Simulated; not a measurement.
# Minibands of CdBr2/MgBr2 superlattices, part 2 of 4

How do the layer thicknesses change the gap of CdBr2/MgBr2? The crystals are CdBr2 1T layers and MgBr2 1T layers, on a common net of side 3.915 Å (-2.1 % and +2.2 % against typed lattice constants near PBE's). Layer spacings come from each crystal relaxed along the normal on that net, and the joins take the mean spacing. The stacks are then relaxed. The first steps treat the bulk crystals alone.

PBE+D3(BJ) DFT, plane waves, PAW files (the session's first sound run).

So far, gap on path (eV): step 3 (band edges, strain -0.0212, crystal CdBr2 1T layers) 2.83.

## (4) Relaxing along the normal, strain 0.0222, crystal MgBr2 1T layers

This step: PBE+D3(BJ) DFT, plane waves, PAW files.

System of this step: MgBr2. Symmetry: P-3m1, No. 164, trigonal system. The conventional cell has a = 3.915 Å, b = 3.915 Å, c = 6.260 Å, α = 90.00°, β = 90.00°, γ = 120.00°. Nearest to Br lie 3 Mg at 2.71 Å. Nearest to Mg lie 6 Br at 2.71 Å. Farther neighbours and most contacts between anions are not listed.

The crystal is held to the common net and relaxed along the normal.

input.yaml reads:

```yaml
crystal:
  lattice:
    - [3.915, 0.0, 0.0]
    - [-1.9575, 3.3904894558, 0.0]
    - [0.0, 0.0, 6.26]
  atoms:
    - { symbol: Br, position: [0.3333333333, 0.6666666667, 0.0] }
    - { symbol: Mg, position: [0.0, 0.0, 0.2396166134] }
    - { symbol: Br, position: [0.6666666667, 0.3333333333, 0.4792332268] }
kpoints:
  mp_grid: { grid: [8, 8, 4] }
scf:
  occupations: { method: fixed }
  max_iter: 120
hamiltonian:
  xc: pbe
  dispersion: d3bj
output: {}
relax:
  f_tol: 0.01
  max_steps: 40
  cell: { fix: [a, b, angles] }
```

On the command line:

```sh
$ dft run input.yaml --threads 4 --pin off --max-ram 10240MiB --backend cpu --events-out ev --progress --plain --runs-dir out
```

Numbers of over 12 decimals in the logs are rounded to 6 here.

The log of the run:

```text
[...]
Crystal: 3 atoms, lattice volume = 83.094 Å³
Basis set: ecut = 420 eV, 1641 PW (Γ), exchange–correlation on 54×54×90 points (8 copies of the dense FFT grid, shifted against one another)
Bands: 16, of which v1, the nominal top of the filled ones, is band 12 counted from 1 (11 counted from 0)
Symmetry: 12 space group operations
[...]
k-points: 35 of 256
[...]
SCF iter   1: F=—  HF=-7495.404174 eV  |F-HF|=—  |Δ(HF+E_count)|=         —  Δρ=5.32e-4  dr2=3.85e-4  ethr=1.77e-3  ⟨swp⟩=5.7  Hψ=2832  notcnv=0  defer=63
[...]
SCF iter   6: F=-7495.404270 eV  HF=-7495.404270 eV  |F-HF|=5.24e-10  |Δ(HF+E_count)|=   6.74e-9  Δρ=7.23e-7  dr2=6.25e-10  ethr=5.14e-11  ⟨swp⟩=2.6  Hψ=1961  notcnv=0
SCF 1 converged in 6 iterations: F = -7495.404270 eV  dr2 = 6.25e-10
[...]
relax step   1: F+E_penalty+E_count = -7495.40427014 eV  Δ(F+E_penalty+E_count) = +0.000e0 eV  max|allowed force component| = 1.220e-1 eV/Å  Δτ_max = 0.0000 Å  P = -1.590 GPa  Ω = 83.094 Å³  fix = [a, b, alpha, beta, gamma]  reactions: a -1.981, b -1.981 GPa  (6 SCF iters, dr2 threshold 1.00e-7 eV, accepted)
Crystal: 3 atoms, lattice volume = 82.813 Å³
[...]
SCF iter   5: F=-7495.403908 eV  HF=-7495.403908 eV  |F-HF|=1.80e-8  |Δ(HF+E_count)|=   7.04e-7  Δρ=6.28e-6  dr2=2.48e-8  ethr=1.25e-9  ⟨swp⟩=5.0  Hψ=2130  notcnv=0
SCF 2 converged in 5 iterations: F = -7495.403908 eV  dr2 = 2.48e-8
relax step   2: F+E_penalty+E_count = -7495.40390842 eV  Δ(F+E_penalty+E_count) = +3.617e-4 eV  max|allowed force component| = 1.415e-1 eV/Å  Δτ_max = 0.0385 Å  P = -0.719 GPa  Ω = 82.813 Å³  energy of the carried Pulay correction = +1.663e-5 eV  fix = [a, b, alpha, beta, gamma]  (5 SCF iters, dr2 threshold 3.00e-7 eV, rejected (line search))
Crystal: 3 atoms, lattice volume = 82.708 Å³
[...]
SCF iter   7: F=-7495.407184 eV  HF=-7495.407184 eV  |F-HF|=3.37e-11  |Δ(HF+E_count)|=   1.21e-9  Δρ=1.02e-7  dr2=1.29e-11  ethr=1.00e-12  ⟨swp⟩=7.4  Hψ=2836  notcnv=0
SCF 3 converged in 7 iterations: F = -7495.407184 eV  dr2 = 1.29e-11
relax step   3: F+E_penalty+E_count = -7495.40718351 eV  Δ(F+E_penalty+E_count) = -2.913e-3 eV  max|allowed force component| = 9.453e-3 eV/Å  Δτ_max = 0.0128 Å  P = -1.195 GPa  Ω = 82.708 Å³  energy of the carried Pulay correction = +2.282e-5 eV  fix = [a, b, alpha, beta, gamma]  reactions: a -1.696, b -1.696 GPa  (7 SCF iters, accepted)
[...]
relax step   4: F+E_penalty+E_count = -7495.40747024 eV  Δ(F+E_penalty+E_count) = -2.867e-4 eV  max|allowed force component| = 4.564e-3 eV/Å  Δτ_max = 0.0031 Å  P = -1.110 GPa  Ω = 82.338 Å³  energy of the carried Pulay correction = +4.484e-5 eV  fix = [a, b, alpha, beta, gamma]  reactions: a -1.642, b -1.642 GPa  (4 SCF iters, dr2 threshold 9.48e-8 eV, accepted)
[...]
relax step   5: F+E_penalty+E_count = -7495.40754993 eV  Δ(F+E_penalty+E_count) = -7.970e-5 eV  max|allowed force component| = 2.595e-3 eV/Å  Δτ_max = 0.0044 Å  P = -1.084 GPa  Ω = 82.060 Å³  energy of the carried Pulay correction = +6.147e-5 eV  fix = [a, b, alpha, beta, gamma]  reactions: a -1.631, b -1.631 GPa  (6 SCF iters, accepted)
[...]
SCF iter   1: F=—  HF=-7495.407483 eV  |F-HF|=—  |Δ(HF+E_count)|=         —  Δρ=7.05e-6  dr2=5.87e-9  ethr=5.78e-7  ⟨swp⟩=3.2  Hψ=4313  notcnv=0  defer=70
eigensolver tolerance schedule: the retry pair's looser diagonalisation over-reported the residual by 23658.53 of it (diagonalisation noise at an unbounded share of the residual, at the tolerance the schedule requests for it); recorded, not acted on — ethr = c·dr2/N_el stays at c = 1.0e-1
[...]
SCF iter   2: F=—  HF=-7495.407489 eV  |F-HF|=—  |Δ(HF+E_count)|=   5.40e-6  Δρ=3.75e-6  dr2=1.53e-9  ethr=2.44e-11  ⟨swp⟩=4.2  Hψ=1514  notcnv=0  defer=69
[...]
SCF iter   4: F=-7495.407489 eV  HF=-7495.407489 eV  |F-HF|=8.19e-12  |Δ(HF+E_count)|=  1.59e-10  Δρ=1.27e-7  dr2=8.07e-12  ethr=1.00e-12  ⟨swp⟩=6.6  Hψ=2647  notcnv=0
SCF 6 converged in 4 iterations: F = -7495.407489 eV  dr2 = 8.07e-12
relax step   6: F+E_penalty+E_count = -7495.40748884 eV  Δ(F+E_penalty+E_count) = +6.109e-5 eV  max|allowed force component| = 2.624e-3 eV/Å  Δτ_max = 0.0000 Å  P = -1.083 GPa  Ω = 82.060 Å³  fix = [a, b, alpha, beta, gamma]  reactions: a -1.630, b -1.630 GPa  stress off target by 1.14e-2 GPa on what of the cell is left free  SCF on the basis re-selected at this cell (its energy is not comparable with the rows above)  (4 SCF iters)
basis re-selected at this cell: Δ(F+E_penalty+E_count) = +6.109e-5 eV, ΔP = +0.001 GPa vs the last step (what re-selecting the basis moved, of the pressure what is left beyond the Pulay correction that the steps carried, after the strain that the cell walked since its last selection, with what the two solves' SCF thresholds leave and, on support functions, any second-order correction that the steps lacked; it is no m [...]
SCF converged after 4 iterations
Free energy (F): -7495.407489 eV
[...]
Internal energy: -7495.407489 eV  (E = F + TS)
E sigma→0 (E₀):  -7495.407489 eV
Fermi energy:    2.603451 eV
[...]
--- Forces (eV/Å), atoms counted from 1 ---
  atom   1  Br     0.00000000     0.00000000    -0.00262374
  atom   2  Mg     0.00000000     0.00000000     0.00000000
  atom   3  Br     0.00000000    -0.00000000     0.00262374
  max |Σ_I F_I| component: 9.25e-18 eV/Å
--- Stress (GPa, compression-positive) ---
       -1.630325      -0.000000      -0.000000
        0.000000      -1.630325       0.000000
        0.000000       0.000000       0.011409
  P = ⅓ Tr σ = -1.0831 GPa (-10.831 kbar)
--- Relaxed structure (5 steps of the walk, 4 accepted, 1 SCFs on fresh bases) ---
[...]
cell:  # Å, volume = 82.0597 Å³
    - [3.915000, 0, 0]
    - [-1.957500, 3.390489, 0]
    - [0, 0, 6.182096]
  atoms:
    - { symbol: Br, position: [0.333333, 0.666667, 0.000844057] }
    - { symbol: Mg, position: [0, 0, 0.239617] }
    - { symbol: Br, position: [0.666667, 0.333333, 0.478389] }
```

Elapsed: 3.5 s, on 4 threads of Intel Xeon Platinum 8259CL at 2.50GHz (Skylake/Cascade Lake), shared host; peak memory 0.44 GiB; 12 s of CPU time.

Step by step:

```csv
step,energy less that of the first step (eV),largest force component (eV/Å),pressure (GPa),volume (Å³)
1,0.0000,0.1220,-1.59,83.09
2,0.0004,0.1415,-0.72,82.81
3,-0.0029,0.0095,-1.20,82.71
4,-0.0032,0.0046,-1.11,82.34
5,-0.0033,0.0026,-1.08,82.06
6*,-0.0032,0.0026,-1.08,82.06
```

Relaxation steps marked * repeat the geometry before them on a plane-wave basis chosen anew for their cell, so energy and pressure can jump there. Relaxation step 2 was tried and not accepted.

Forces are held to the 12 operations that the run works with; a distortion that breaks them can't arise in this run.

```csv
"conventional cell, symmetrised",before,after,change
a (Å),3.915,3.915,-0.0 %
b (Å),3.915,3.915,-0.0 %
c (Å),6.260,6.182,-1.2 %
volume (Å³/atom),27.70,27.35,-1.2 %
```

The relaxed structure:

```xyz
3
Lattice="3.9150 0.0000 0.0000 -1.9575 3.3905 0.0000 0.0000 0.0000 6.1821" Properties=species:S:1:pos:R:3 pbc="T T T"
Br    0.0000    2.2603    0.0052
Mg    0.0000    0.0000    1.4813
Br    1.9575    1.1302    2.9574
```

This step gave:

```
free energy  : -7495.4075 eV
Fermi energy : 2.603 eV
pressure     : -1.083 GPa
```

The relaxation ends with a largest force component of 0.0026 eV/Å.

## (5) Band edges, strain 0.0222, crystal MgBr2 1T layers

This step: PBE DFT, plane waves, PAW files.

The band edges of the next crystal.

input.yaml reads:

```yaml
crystal:
  lattice:
    - [3.915, 0.0, 0.0]
    - [-1.9575, 3.3904894558, 0.0]
    - [0.0, 0.0, 6.1820957541]
  atoms:
    - { symbol: Br, position: [0.3333333333, 0.6666666667, 0.0008440572] }
    - { symbol: Mg, position: [0.0, 0.0, 0.2396166134] }
    - { symbol: Br, position: [0.6666666667, 0.3333333333, 0.4783891696] }
kpoints:
  mp_grid: { grid: [8, 8, 4] }
  band_path: { path: [VBM, CBM], npoints: 24 }
scf:
  occupations: { method: fixed }
  max_iter: 120
hamiltonian:
  xc: pbe
output:
  eigenvalues: true
checkpoint:
  write: MgBr2.run
  compress: false
  write_wavefunctions: false
```

The log of the run:

```text
[...]
Crystal: 3 atoms, lattice volume = 82.060 Å³
Basis set: ecut = 420 eV, 1617 PW (Γ)
Bands: 16, of which v1, the nominal top of the filled ones, is band 12 counted from 1 (11 counted from 0)
Symmetry: 12 space group operations
[...]
k-points: 35 of 256
[...]
SCF iter   1: F=—  HF=-7494.650954 eV  |F-HF|=—  |Δ(HF+E_count)|=         —  Δρ=5.27e-4  dr2=3.56e-4  ethr=1.77e-3  ⟨swp⟩=5.7  Hψ=2806  notcnv=0  defer=64
[...]
SCF iter   6: F=-7494.650979 eV  HF=-7494.650979 eV  |F-HF|=6.57e-10  |Δ(HF+E_count)|=   1.02e-8  Δρ=7.39e-7  dr2=6.60e-10  ethr=4.45e-11  ⟨swp⟩=5.7  Hψ=2567  notcnv=0
SCF 1 converged in 6 iterations: F = -7494.650979 eV  dr2 = 6.60e-10
[...]
SCF converged after 6 iterations
Free energy (F): -7494.650979 eV
[...]
Internal energy: -7494.650979 eV  (E = F + TS)
E sigma→0 (E₀):  -7494.650979 eV
Fermi energy:    2.603463 eV
[...]
--- Band table (eV; the first three rows and the last of 35) ---
  k-point 0: bands = [... 8 lower, 1.7952, 2.2283, 2.2283, 2.6035, 6.6389, 8.2519, 11.0841, 11.0841]
  k-point 1: bands = [... 8 lower, 1.8346, 2.0028, 2.1869, 2.1869, 7.1990, 8.2896, 10.9758, 10.9758]
  k-point 2: bands = [... 8 lower, 1.8867, 1.8867, 2.1327, 2.1327, 7.7966, 8.2624, 10.8888, 10.8888]
  k-point 34: bands = [... 8 lower, 0.0825, 0.6592, 1.9924, 2.0553, 8.7978, 9.9440, 10.2102, 11.6323]
```

The job ended after 1.7 s (4 threads; peak memory 0.39 GiB; 5.1 s of CPU time).

This step gave:

- free energy: -7494.6510 eV
- gap on the k-mesh: 4.035 eV
- gap on path: 4.035 eV, by band count; negative where bands overlap
- edge places on path: 0, 0 1/A along the path

Levels at VBM (eV): -3.38, -0.81, -0.81, -0.38, -0.38, 0.00, 4.04, 5.65.

The searched edges give 4.04 eV, as on the mesh.

## (6) Relaxation, stack CdBr2 3 / MgBr2 3, atomic layers of each crystal 3×3

This step: PBE+D3(BJ) DFT, plane waves, PAW files.

System of this step: CdBr2 (3) / MgBr2 (3). The cell holds 6 atoms: 4 Br, 1 Cd and 1 Mg. Its edges and angles: a = 3.915 Å, b = 3.915 Å, c = 12.580 Å, α = 90.0°, β = 90.0°, γ = 120.0°. Regions: 0: CdBr2, 3 atoms (2 Br and 1 Cd); 1: MgBr2, 3 atoms (2 Br and 1 Mg). The structure's axis is c.

The stack is relaxed at a fixed cell, since the spacings at the joins were only estimated. The total length stays as laid.

input.yaml reads:

```yaml
crystal:
  lattice:
    - [3.915, 0.0, 0.0]
    - [-1.9575, 3.3904894558, 0.0]
    - [0.0, 0.0, 12.5799468689]
  atoms:
    - { symbol: Br, position: [0.3333333333, 0.6666666667, 0.0] }
    - { symbol: Cd, position: [0.0, 0.0, 0.1285908198] }
    - { symbol: Br, position: [0.6666666667, 0.3333333333, 0.2571816396] }
    - { symbol: Br, position: [0.3333333333, 0.6666666667, 0.5112521044] }
    - { symbol: Mg, position: [0.0, 0.0, 0.6285908198] }
    - { symbol: Br, position: [0.6666666667, 0.3333333333, 0.7459295353] }
kpoints:
  mp_grid: { grid: [8, 8, 2] }
scf:
  occupations: { method: fixed }
  max_iter: 120
hamiltonian:
  xc: pbe
  dispersion: d3bj
output:
  eigenvalues: false
  forces: true
relax:
  f_tol: 0.02
  max_steps: 40
```

The log of the run:

```text
settings of this run that can trade accuracy for cost: output.eigenvalues: false. Do not mix this run's numbers with those of runs without the same settings; the input reference describes each key
[...]
Crystal: 6 atoms, lattice volume = 166.983 Å³
Basis set: ecut = 420 eV, 3295 PW (Γ), exchange–correlation on 54×54×180 points (8 copies of the dense FFT grid, shifted against one another)
Bands: 35, of which v1, the nominal top of the filled ones, is band 29 counted from 1 (28 counted from 0)
Symmetry: 12 space group operations
[...]
k-points: 20 of 128
[...]
SCF iter   1: F=—  HF=-21319.641934 eV  |F-HF|=—  |Δ(HF+E_count)|=         —  Δρ=6.79e-4  dr2=5.83e-3  ethr=1.77e-3  ⟨swp⟩=5.8  Hψ=2559  notcnv=0  defer=77
[...]
SCF iter   6: F=-21319.641386 eV  HF=-21319.641386 eV  |F-HF|=4.38e-8  |Δ(HF+E_count)|=   1.98e-7  Δρ=1.72e-5  dr2=5.41e-7  ethr=6.70e-9  ⟨swp⟩=3.0  Hψ=2547  notcnv=0
SCF 1 converged in 6 iterations: F = -21319.641386 eV  dr2 = 5.41e-7
[...]
relax step   1: F+E_penalty+E_count = -21319.64138634 eV  Δ(F+E_penalty+E_count) = +0.000e0 eV  max|allowed force component| = 5.258e-4 eV/Å  Δτ_max = 0.0000 Å  (6 SCF iters, dr2 threshold 1.00e-5 eV, accepted)
[...]
SCF iter   3: F=-21319.641387 eV  HF=-21319.641387 eV  |F-HF|=4.14e-8  |Δ(HF+E_count)|=   1.15e-7  Δρ=3.33e-6  dr2=3.09e-8  ethr=1.72e-10  ⟨swp⟩=4.0  Hψ=2065  notcnv=0
SCF 2 converged in 3 iterations: F = -21319.641387 eV  dr2 = 3.09e-8
relax step   2: F+E_penalty+E_count = -21319.64138660 eV  Δ(F+E_penalty+E_count) = -2.587e-7 eV  max|allowed force component| = 4.672e-4 eV/Å  Δτ_max = 0.0000 Å  (3 SCF iters, accepted)
SCF converged after 3 iterations
Free energy (F): -21319.641387 eV
[...]
Internal energy: -21319.641387 eV  (E = F + TS)
E sigma→0 (E₀):  -21319.641387 eV
Fermi energy:    3.551305 eV
[...]
--- Forces (eV/Å), atoms counted from 1 ---
  atom   1  Br     0.00000000     0.00000000    -0.00046725
  atom   2  Cd     0.00000000     0.00000000     0.00000000
  atom   3  Br     0.00000000    -0.00000000     0.00046725
  atom   4  Br     0.00000000     0.00000000    -0.00033052
  atom   5  Mg     0.00000000     0.00000000     0.00000000
  atom   6  Br     0.00000000    -0.00000000     0.00033052
  max |Σ_I F_I| component: 5.55e-17 eV/Å
--- Relaxed structure (2 steps of the walk, 2 accepted, 0 SCFs on fresh bases) ---
  F+E_penalty+E_count = -21319.64138660 eV   max|allowed force component| = 4.672e-4 eV/Å
  atoms:
    - { symbol: Br, position: [0.333333, 0.666667, 1.666665416788504e-11] }
    - { symbol: Cd, position: [0.0, 0.0, 0.128591] }
    - { symbol: Br, position: [0.666667, 0.333333, 0.257182] }
    - { symbol: Br, position: [0.333333, 0.666667, 0.511252] }
    - { symbol: Mg, position: [0.0, 0.0, 0.628591] }
    - { symbol: Br, position: [0.666667, 0.333333, 0.745930] }
[...]
```

Elapsed: 2.4 s, on 4 threads; peak memory 0.58 GiB.

Hardly anything moved in the relaxation; the energy changed by under 0.2 meV an atom.

Numbers from this step:

* free energy: -21319.6414 eV
* Fermi energy: 3.551 eV

The largest force component on a free atom ends at 4.7e-4 eV/Å.

## (7) Band edges of the superlattice, atomic layers of each crystal 3×3

This step: PBE DFT, plane waves, PAW files.

The band edges of this cell are searched, off the mesh as well. The next step's energy window follows from its gap.

Changes to input.yaml since step 6:

```diff
@@ -14,2 +14,3 @@
   mp_grid: { grid: [8, 8, 2] }
+  band_path: { path: [VBM, CBM], npoints: 24 }
 scf:
@@ -19,8 +20,7 @@
   xc: pbe
-  dispersion: d3bj
 output:
-  eigenvalues: false
-  forces: true
-relax:
-  f_tol: 0.02
-  max_steps: 40
+  eigenvalues: true
+  write_potential: true
+  write_density: true
+  volumetric_format: npy
+  elf: true
```

The log of the run:

```text
[...]
Crystal: 6 atoms, lattice volume = 166.983 Å³
Basis set: ecut = 420 eV, 3295 PW (Γ)
Bands: 35, of which v1, the nominal top of the filled ones, is band 29 counted from 1 (28 counted from 0)
Symmetry: 12 space group operations
[...]
k-points: 20 of 128
[...]
SCF iter   1: F=—  HF=-21318.038023 eV  |F-HF|=—  |Δ(HF+E_count)|=         —  Δρ=6.79e-4  dr2=5.83e-3  ethr=1.77e-3  ⟨swp⟩=5.8  Hψ=2559  notcnv=0  defer=77
[...]
SCF iter   7: F=-21318.037483 eV  HF=-21318.037483 eV  |F-HF|=1.51e-8  |Δ(HF+E_count)|=   1.76e-7  Δρ=4.18e-6  dr2=5.51e-8  ethr=1.72e-10  ⟨swp⟩=13.6  Hψ=3171  notcnv=0
SCF 1 converged in 7 iterations: F = -21318.037483 eV  dr2 = 5.51e-8
[...]
SCF converged after 7 iterations
Free energy (F): -21318.037483 eV
[...]
Internal energy: -21318.037483 eV  (E = F + TS)
E sigma→0 (E₀):  -21318.037483 eV
Fermi energy:    3.551343 eV
[...]
--- Band table (eV; the first three rows and the last of 20) ---
  k-point 0: bands = [... 25 lower, 3.1750, 3.4105, 3.5480, 3.5480, 6.8023, 8.4400, 9.0257, 9.2012, ... 2 higher]
  k-point 1: bands = [... 25 lower, 3.1334, 3.1334, 3.5513, 3.5513, 7.0925, 8.1099, 9.0937, 9.2226, ... 2 higher]
  k-point 2: bands = [... 25 lower, 3.0599, 3.1000, 3.4549, 3.5192, 7.3229, 8.7829, 9.6223, 9.7506, ... 2 higher]
  k-point 19: bands = [... 25 lower, 2.6219, 2.6915, 2.9967, 3.0767, 7.8100, 9.4712, 10.5689, 10.8949, ... 2 higher]
```

Elapsed: 7.4 s, on 4 threads; peak memory 0.56 GiB.

Numbers from this step:

* free energy: -21318.0375 eV
* gap on the k-mesh: 3.251 eV
* gap on path: 3.251 eV, by band count; negative where bands overlap
* edge places on path: 0, 0.2497 1/A along the path

The electronic bands at the labelled points (eV, zero at the Fermi level (highest filled level under fixed occupations); v1 is the highest filled band, c1 the lowest empty one):

```csv
point,v4,v3,v2,v1,c1,c2,c3,c4
VBM,-0.42,-0.42,0.00,0.00,3.54,4.56,5.54,5.67
halfway,-0.39,-0.32,0.00,0.00,3.38,4.73,5.51,5.66
CBM,-0.38,-0.14,0.00,0.00,3.25,4.89,5.47,5.65
```

Electrostatic potential energy in the ca plane at fractional y = 0.000, with atoms of Cd and Mg within 0.2 Å of it. With pseudopotentials it is smooth inside the atoms' cores, unlike the true potential.

Values in eV, 6 rows by 16 columns, each cell a mean:
```
  5 -16 -21  -2   9  10  10   9   5 -14 -22   1   9  10  10   9
  7   1  -2   5   8  10  10   9   7   3   1   6   8  10  10   9
  5   7   7   6   5   9  10   7   5   7   7   6   6   9  10   7
  6   7   6   6   6   9  10   8   6   7   7   6   7  10  10   7
  7  -4  -8   4   8  10  10   9   7  -1  -5   5   8  10  10   9
  4 -19 -23  -4   9  10  10   9   5 -18 -25  -1   8  10  10   9
```
Columns run along c (12.6 Å; values clipped at the 3rd and 97th percentile), rows up along a (3.9 Å). Atoms in or near the plane, at fractional coordinates: Cd at (0.13, 0.00), Mg at (0.63, 0.00).

ELF in the ca plane at fractional y = 0.000, with atoms of Cd and Mg within 0.2 Å of it. It is the smooth field of the valence electrons, not physical close to the nuclei.

Values, 6 rows by 16 columns, each cell a mean:
```
0.12 0.43 0.57 0.19 0.08 0.02 0.01 0.06 0.11 0.21 0.30 0.10 0.09 0.02 0.01 0.06
0.38 0.18 0.19 0.27 0.46 0.20 0.05 0.39 0.56 0.24 0.12 0.50 0.49 0.14 0.08 0.42
0.72 0.28 0.14 0.61 0.76 0.41 0.10 0.66 0.76 0.42 0.23 0.71 0.75 0.29 0.18 0.72
0.67 0.23 0.13 0.53 0.72 0.37 0.09 0.61 0.74 0.41 0.22 0.69 0.71 0.26 0.15 0.67
0.25 0.22 0.28 0.20 0.30 0.12 0.03 0.26 0.41 0.16 0.12 0.35 0.35 0.09 0.05 0.27
0.12 0.51 0.67 0.22 0.05 0.01 0.00 0.03 0.06 0.26 0.33 0.07 0.05 0.01 0.01 0.03
```
Columns run along c (12.6 Å), rows up along a (3.9 Å). Atoms in or near the plane, at fractional coordinates: Cd at (0.13, 0.00), Mg at (0.63, 0.00).

Valence density in the ca plane at fractional y = 0.000, with atoms of Cd and Mg within 0.2 Å of it. It is the smooth field of the valence electrons, not physical close to the nuclei.

Ten steps, logarithmic in the rise over the least value, from '0' (0 e/Å³) to '9' (24 e/Å³), each cell a mean:
```
01479862000000000000388610000000000
01246531000000000000123100000000000
11112111110000000011000001100000000
11100001111000001111100011110000001
11100001111000001111100011111000011
11100001111000001111100011110000011
11111111110000000111000011110000001
01123321000000000000011000000000000
01368752000000000000256410000000000
01489963000000000000499710000000000
```
Columns run along c (12.6 Å), rows up along a (3.9 Å). Atoms in or near the plane, at fractional coordinates: Cd at (0.13, 0.00), Mg at (0.63, 0.00).

The searched edges give 3.25 eV, as on the mesh.

[end of part 2 of 4]

[Logs are printed without paths, hosts, clocks, repeated set-up lines and the standing remarks that a program may print on its own settings, such as how far it seeks lower states.]

[Hosts, paths, dates, database ids (printed as entryN), source tags and the programs' standing remarks are cut or masked in the printed files.]
